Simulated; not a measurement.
**Li2O (111) on Ti(0001): work function and capacitance**

Aim: how a film of Li2O (111) changes the work function of Ti(0001), and how thick it looks to a field.

Method: plane-wave DFT, PBEsol, built-in PAW.

Report form: the programs' logs are mostly left out.

## (1) The structure

The cell holds 16 atoms: 16 Ti. Cell: a = 5.658 Å, b = 5.658 Å, c = 25.266 Å, α = 90.0°, β = 90.0°, γ = 120.0°. Vacuum lies along c.

## (2) The bare metal

The metal alone, strained to the film's lattice, gives the work function from which the change is counted. The dipole correction removes the false field that a one-sided slab makes across the periodic vacuum, so each face gets a flat vacuum level of its own.

File input.yaml:

```yaml
crystal:
  lattice:
    - [5.6583213099, 0.0, 0.0]
    - [-2.8291606562, 4.9002499864, 0.0]
    - [0.0, 0.0, 25.2659984038]
  atoms:
    - { symbol: Ti, position: [0.16666667, 0.33333333, 0.3562099489] }
    - { symbol: Ti, position: [0.16666667, 0.83333333, 0.3562099489] }
    - { symbol: Ti, position: [0.66666667, 0.33333333, 0.3562099489] }
    - { symbol: Ti, position: [0.66666667, 0.83333333, 0.3562099489] }
    - { symbol: Ti, position: [0.0, 0.0, 0.452069983] }
    - { symbol: Ti, position: [0.0, 0.5, 0.452069983] }
    - { symbol: Ti, position: [0.5, 0.0, 0.452069983] }
    - { symbol: Ti, position: [0.5, 0.5, 0.452069983] }
    - { symbol: Ti, position: [0.16666667, 0.33333333, 0.547930017] }
    - { symbol: Ti, position: [0.16666667, 0.83333333, 0.547930017] }
    - { symbol: Ti, position: [0.66666667, 0.33333333, 0.547930017] }
    - { symbol: Ti, position: [0.66666667, 0.83333333, 0.547930017] }
    - { symbol: Ti, position: [0.0, 0.0, 0.6437900511] }
    - { symbol: Ti, position: [0.0, 0.5, 0.6437900511] }
    - { symbol: Ti, position: [0.5, 0.0, 0.6437900511] }
    - { symbol: Ti, position: [0.5, 0.5, 0.6437900511] }
kpoints:
  mp_grid: { grid: [6, 6, 1] }
hamiltonian:
  xc: pbesol
scf:
  occupations: { method: fermi_dirac, width: 0.1 }
  convergence: { dr2_threshold: 1.0e-09 }
efield:
  axis: 3
  dipole_correction: true
  ramp_position: 0.97
  ramp_width: 0.06
relax:
  f_tol: 0.01
  max_steps: 90
  constraints: [{ sites: [0, 1, 2, 3, 4, 5, 6, 7] }]
output:
  write_potential: true
  write_density: true
  volumetric_format: npy
```

Command:

```sh
$ dft run input.yaml --threads 4 --pin off --max-ram 12288MiB --backend cpu --events-out ev --progress --plain --runs-dir out
```

The job ended after 79 s (4 threads of Arm Neoverse V1, shared host; peak memory 1.9 GiB).

Relaxation path:

```csv
step,energy less that of the first step (eV),largest force component (eV/Å)
1,0.0000,0.5186
2,-0.2545,0.1318
3,-0.2530,0.1335
4,-0.2654,0.0075
```

Relaxation step 3 was tried and not accepted.

The run keeps the 24 symmetry operations that it works with, so distortions that break them were not tested.

The atoms that moved most (Å):

```csv
atom,dx,dy,dz,length
Ti13,0.000,0.000,-0.229,0.229
Ti14,0.000,0.000,-0.229,0.229
Ti15,0.000,0.000,-0.229,0.229
Ti16,0.000,0.000,-0.229,0.229
Ti9,0.000,0.000,-0.020,0.020
Ti10,0.000,0.000,-0.020,0.020
Ti11,0.000,0.000,-0.020,0.020
Ti12,0.000,0.000,-0.020,0.020
```

This step gave:

| Quantity | Value |
| --- | --- |
| energy at zero smearing | -39574.0176 eV |
| work function, upper face | 4.625 eV |
| dipole along the normal | -0.001475 e·Å |

Running mean over 2.422 and then 2.667 Å of the planar mean; the ramp of the sawtooth is left out. The electron's electrostatic potential energy less the Fermi level by z:

```csv
z (Å),electron's electrostatic potential energy less the Fermi level (eV)
3.5,4.61
4.0,4.61
4.5,4.59
5.0,4.55
5.5,4.41
6.0,4.02
6.5,3.07
7.0,1.46
7.5,-0.582
8.0,-2.68
8.5,-4.59
9.0,-6.03
9.5,-6.78
10.0,-6.99
10.5,-6.98
11.0,-6.99
11.5,-7.02
12.0,-7.05
12.5,-7.08
13.0,-7.16
13.5,-7.36
14.0,-7.58
14.5,-7.72
15.0,-7.75
15.5,-7.52
16.0,-6.64
16.5,-4.99
17.0,-2.91
17.5,-0.755
18.0,1.32
18.5,2.98
19.0,3.98
19.5,4.40
20.0,4.55
20.5,4.60
21.0,4.62
21.5,4.62
22.0,4.62
```

The relaxation took 4 steps and lowered the energy by 0.27 eV; the largest force on the free atoms ends at 0.0075 eV/Å.

The work function of the upper face is 4.63 eV.

## (3) Film on the metal, relaxed, 25 atoms, units 1

System of this step: 1 unit of Li2O (111) on Ti(0001). The cell holds 25 atoms: 16 Ti, 6 Li and 3 O. Its edges and angles: a = 5.658 Å, b = 5.658 Å, c = 29.019 Å, α = 90.0°, β = 90.0°, γ = 120.0°. Regions: metal, 16 atoms (16 Ti); film, 9 atoms (6 Li and 3 O). Vacuum lies along c.

The structure is relaxed first, because levels and dipoles at a surface follow the positions of the outer atoms.

File input.yaml:

```yaml
crystal:
  lattice:
    - [5.6583213099, 0.0, 0.0]
    - [-2.8291606562, 4.9002499864, 0.0]
    - [0.0, 0.0, 29.0188775256]
  atoms:
    - { symbol: Ti, position: [0.16666667, 0.33333333, 0.3101429403] }
    - { symbol: Ti, position: [0.16666667, 0.83333333, 0.3101429403] }
    - { symbol: Ti, position: [0.66666667, 0.33333333, 0.3101429403] }
    - { symbol: Ti, position: [0.66666667, 0.83333333, 0.3101429403] }
    - { symbol: Ti, position: [0.0, 0.0, 0.3936058332] }
    - { symbol: Ti, position: [0.0, 0.5, 0.3936058332] }
    - { symbol: Ti, position: [0.5, 0.0, 0.3936058332] }
    - { symbol: Ti, position: [0.5, 0.5, 0.3936058332] }
[... 13 atom lines left out ...]
    - { symbol: O, position: [0.8333333367, 3.3e-09, 0.6668775506] }
    - { symbol: Li, position: [0.1666666667, 3.3e-09, 0.6898570597] }
    - { symbol: Li, position: [0.4999999967, 0.6666666733, 0.6898570597] }
    - { symbol: Li, position: [0.8333333367, 0.3333333333, 0.6898570597] }
kpoints:
  mp_grid: { grid: [6, 6, 1] }
hamiltonian:
  xc: pbesol
scf:
  occupations: { method: fermi_dirac, width: 0.1 }
  convergence: { dr2_threshold: 1.0e-09 }
efield:
  axis: 3
  dipole_correction: true
  ramp_position: 0.97
  ramp_width: 0.06
relax:
  f_tol: 0.01
  max_steps: 90
  constraints: [{ sites: [0, 1, 2, 3, 4, 5, 6, 7] }]
output:
  write_potential: true
  write_density: true
  volumetric_format: npy
```

Run time: 5.8 min. Hardware: 4 threads; peak memory 2.5 GiB; 22 min of CPU time.

This run has no spin polarisation, although Ti can carry a moment.

The steps of the relaxation:

```csv
step,energy less that of the first step (eV),largest force component (eV/Å)
1,0.0000,1.9889
2,-0.4293,0.9311
3,-0.5860,0.1237
4,-0.5945,0.0504
5,-0.5998,0.0448
6,-0.6034,0.0361
7,-0.6054,0.0183
8,-0.6058,0.0113
9,-0.6059,0.0123
10,-0.6059,0.0052
```

Forces are held to the 3 operations that the run works with; a distortion that breaks them can't arise in this run.

The atoms that moved most (Å):

```csv
atom,dx,dy,dz,length
Ti15,0.000,0.000,-0.452,0.452
Ti14,0.018,0.079,-0.088,0.119
Ti13,-0.077,-0.023,-0.088,0.119
Ti16,0.059,-0.055,-0.088,0.119
Ti9,0.000,0.000,0.096,0.096
Ti10,-0.049,0.000,-0.062,0.079
Ti11,0.024,0.043,-0.062,0.079
Ti12,0.025,-0.043,-0.062,0.079
```

Final coordinates:

```cif
data_structure
_symmetry_space_group_name_H-M 'P 1'
_symmetry_Int_Tables_number 1
_cell_length_a 5.6583
_cell_length_b 5.6583
_cell_length_c 29.0189
_cell_angle_alpha 90.000
_cell_angle_beta 90.000
_cell_angle_gamma 120.000
_cell_volume 804.61
loop_
_atom_site_label
_atom_site_type_symbol
_atom_site_fract_x
_atom_site_fract_y
_atom_site_fract_z
_atom_site_occupancy
Ti1 Ti 0.16667 0.33333 0.31014 1
Ti2 Ti 0.16667 0.83333 0.31014 1
Ti3 Ti 0.66667 0.33333 0.31014 1
Ti4 Ti 0.66667 0.83333 0.31014 1
Ti5 Ti 0.00000 0.00000 0.39361 1
Ti6 Ti 0.00000 0.50000 0.39361 1
Ti7 Ti 0.50000 0.00000 0.39361 1
Ti8 Ti 0.50000 0.50000 0.39361 1
Ti9 Ti 0.16667 0.33333 0.48036 1
Ti10 Ti 0.15790 0.83327 0.47493 1
Ti11 Ti 0.67537 0.34210 0.47493 1
Ti12 Ti 0.66673 0.82463 0.47493 1
Ti13 Ti 0.98396 0.99522 0.55750 1
Ti14 Ti 0.01126 0.51604 0.55750 1
Ti15 Ti 0.50000 0.00000 0.54495 1
Ti16 Ti 0.50478 0.48874 0.55750 1
Li17 Li 0.16667 0.33333 0.64656 1
Li18 Li 0.50000 0.00000 0.64239 1
Li19 Li 0.83333 0.66667 0.64659 1
O20 O 0.16327 0.66318 0.66792 1
O21 O 0.49990 0.33673 0.66792 1
O22 O 0.83682 0.00010 0.66792 1
Li23 Li 0.17099 0.99993 0.68821 1
Li24 Li 0.50007 0.67106 0.68821 1
Li25 Li 0.82894 0.32901 0.68821 1
```

Numbers from this step:

* energy at zero smearing: -42482.1527 eV
* work function, upper face: 2.662 eV
* work function, lower face: 4.618 eV
* dipole along the normal: 0.2997 e·Å
* step between the vacuum levels: -1.956 eV

Running mean over 2.422 and then 2.667 Å of the planar mean; the ramp of the sawtooth is left out. The electron's electrostatic potential energy less the Fermi level by z:

z (Å), electron's electrostatic potential energy less the Fermi level (eV) and a bar from the least value:
```
      3.5       4.62 ##############################
      4.0       4.61 ##############################
      4.5       4.60 ##############################
      5.0       4.55 ##############################
      5.5       4.42 ##############################
      6.0       4.02 #############################
      6.5       3.08 ##########################
      7.0       1.46 ######################
      7.5      -0.58 #################
      8.0      -2.68 ############
      8.5      -4.59 #######
      9.0      -6.03 ####
      9.5      -6.78 ##
     10.0      -6.98 #
     10.5      -6.98 #
     11.0      -6.99 #
     11.5      -7.02 #
     12.0      -7.05 #
     12.5      -7.08 #
     13.0      -7.14 #
     13.5      -7.28 #
     14.0      -7.42 
     14.5      -7.50 
     15.0      -7.51 
     15.5      -7.33 
     16.0      -6.65 ##
     16.5      -5.50 #####
     17.0      -4.25 ########
     17.5      -3.26 ###########
     18.0      -2.55 ############
     18.5      -2.19 #############
     19.0      -2.13 #############
     19.5      -2.03 ##############
     20.0      -1.52 ###############
     20.5      -0.61 #################
     21.0       0.44 ####################
     21.5       1.40 ######################
     22.0       2.10 ########################
     22.5       2.48 #########################
     23.0       2.61 #########################
     23.5       2.64 #########################
     24.0       2.66 #########################
     24.5       2.66 #########################
     25.0       2.66 #########################
     25.5       2.66 #########################
```

The relaxation took 10 steps and lowered the energy by 0.61 eV; the largest force on the free atoms ends at 0.0052 eV/Å.

The work function is now 2.66 eV, -1.96 eV from the bare metal.

## (4) Single point, 25 atoms, units 1, field 0.1 V/Å

A sawtooth potential applies the field, turning back in the middle of the vacuum. With the dipole correction the typed value is the field outside the slab. The induced dipole is small, so the SCF threshold is tight.

File input.yaml:

```yaml
crystal:
  lattice:
    - [5.6583213037, 7.0e-10, 0.0]
    - [-2.8291606525, 4.9002499914, 0.0]
    - [0.0, 0.0, 29.0188775256]
  atoms:
    - { symbol: Ti, position: [0.1666666667, 0.3333333333, 0.3101429403] }
    - { symbol: Ti, position: [0.1666666667, 0.8333333333, 0.3101429403] }
    - { symbol: Ti, position: [0.6666666667, 0.3333333333, 0.3101429403] }
    - { symbol: Ti, position: [0.6666666667, 0.8333333333, 0.3101429403] }
    - { symbol: Ti, position: [0.0, 0.0, 0.3936058332] }
    - { symbol: Ti, position: [0.0, 0.5, 0.3936058332] }
    - { symbol: Ti, position: [0.5, 0.0, 0.3936058332] }
    - { symbol: Ti, position: [0.5, 0.5, 0.3936058332] }
    - { symbol: Ti, position: [0.1666666667, 0.3333333333, 0.4803602882] }
    - { symbol: Ti, position: [0.1579006399, 0.8332696063, 0.474927338] }
    - { symbol: Ti, position: [0.6753689664, 0.3420993601, 0.474927338] }
    - { symbol: Ti, position: [0.6667303937, 0.8246310336, 0.474927338] }
    - { symbol: Ti, position: [-0.016039697, -0.0047768781, 0.5575024259] }
    - { symbol: Ti, position: [0.0112628189, 0.516039697, 0.5575024259] }
    - { symbol: Ti, position: [0.5, 0.0, 0.544946023] }
    - { symbol: Ti, position: [0.5047768781, 0.4887371811, 0.5575024259] }
    - { symbol: Li, position: [0.1666666667, 0.3333333333, 0.6465617704] }
    - { symbol: Li, position: [0.5, 0.0, 0.6423928027] }
    - { symbol: Li, position: [0.8333333333, 0.6666666667, 0.6465895018] }
    - { symbol: O, position: [0.1632743019, 0.6631760833, 0.6679157857] }
    - { symbol: O, position: [0.4999017813, 0.3367256981, 0.6679157857] }
    - { symbol: O, position: [0.8368239167, 9.82187e-05, 0.6679157857] }
    - { symbol: Li, position: [0.1709914055, -6.51103e-05, 0.6882072125] }
    - { symbol: Li, position: [0.5000651103, 0.6710565158, 0.6882072125] }
    - { symbol: Li, position: [0.8289434842, 0.3290085945, 0.6882072125] }
kpoints:
  mp_grid: { grid: [6, 6, 1] }
hamiltonian:
  xc: pbesol
scf:
  occupations: { method: fermi_dirac, width: 0.1 }
  convergence: { dr2_threshold: 1.0e-10 }
efield:
  axis: 3
  dipole_correction: true
  ramp_position: 0.9632
  ramp_width: 0.0609
  amplitude: 0.1
output:
  write_potential: true
  write_density: true
  volumetric_format: npy
```

The job ended after 3.8 min (4 threads; peak memory 2.6 GiB; 14 min of CPU time).

This step gave:

* energy at zero smearing: -42482.1940 eV
* dipole along the normal: 0.5157 e·Å

The dipole is 0.516 e·Å.

## (5) Atoms held, 25 atoms, units 1, field -0.1 V/Å

input.yaml: that of step 4 with these lines changed.

```diff
@@ -43,3 +43,3 @@
   ramp_width: 0.0609
-  amplitude: 0.1
+  amplitude: -0.1
 output:
```

Wall time 2.8 min (4 threads); peak memory 2.6 GiB.

This step gave:

* energy at zero smearing: -42482.1331 eV
* dipole along the normal: 0.08273 e·Å

The dipole is 0.0827 e·Å.

[end of part 1 of 3]

[Logs are printed without paths, hosts, clocks, repeated set-up lines and the standing remarks that a program may print on its own settings, such as how far it seeks lower states.]

[Hosts, paths, dates, database ids (printed as entryN), source tags and the programs' standing remarks are cut or masked in the printed files.]

[Maps of the electrostatic potential energy from the program leave out the sawtooth potential of an applied field or a dipole correction, so their vacuum need not be flat; planar profiles and work functions include it.]
